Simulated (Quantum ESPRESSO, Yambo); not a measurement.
Planning a run of Yambo 5.3.0 on GeS (puckered monolayer (GeS type)). The input:

```
optics
bss
bse
em1s
dipoles
rim_cut
rim_w
RandQpts= 3000000
RandGvec= 100 RL
CUTGeo= "slab z"
RandGvecW= 9 RL
Chimod= "HARTREE"
BSKmod= "SEX"
BSEmod= "resonant"
BSSmod= "d"
BSENGexx= 30 Ry
BSENGBlk= 4 Ry
% BSEQptR
 1 | 1 |
%
% BSEBands
 27 | 32 |
%
% BEnRange
 0 | 5 | eV
%
% BDmRange
 0.05 | 0.05 | eV
%
BEnSteps= 101
% BLongDir
 1 | 0 | 0 |
%
% BndsRnXs
 1 | 54 |
%
NGsBlkXs= 4 Ry
% LongDrXs
 1 | 1 | 0 |
%
% KfnQP_E
 1.188 | 1.0 | 1.0 |
%
WRbsWF
FFTGvecs= 52 Ry
```

```sh
OMP_NUM_THREADS=2 mpirun -n 4 yambo -F bse4.in -J bse4 -C bse4 > bse4.log
```

The stored states that it reads are on a 6×6×1 mesh. The cell holds 4 atoms: 2 Ge and 2 S. Its edges and angles: a = 4.369 Å, b = 3.591 Å, c = 14.000 Å, α = 90.0°, β = 90.0°, γ = 90.0°. It derives from  (GeS_puck-mono). Vacuum lies along c.

Q: How long will it take on 4 MPI ranks of Arm Neoverse V2, shared host, and how much memory?

It took 67 s; on shared hardware allow 34 s to 2.2 min. Peak host memory was 2.4 GiB.

The matrix is small, so building the kernel's matrix elements and any screening outweighs its diagonalisation.

[Paths, hosts, dates, memory and timing lines, banners, echoed tables and standing remarks are left out of the program output.]

[Logs are printed without paths, hosts, clocks, repeated set-up lines and the standing remarks that a program may print on its own settings, such as how far it seeks lower states.]

[Runs of the session that timed out or met a known fault of the program may be left out.]

[Hosts, paths, dates, database ids (printed as entryN), source tags and the programs' standing remarks are cut or masked in the printed files.]

[This study's Quantum ESPRESSO runs used version 7.5.]
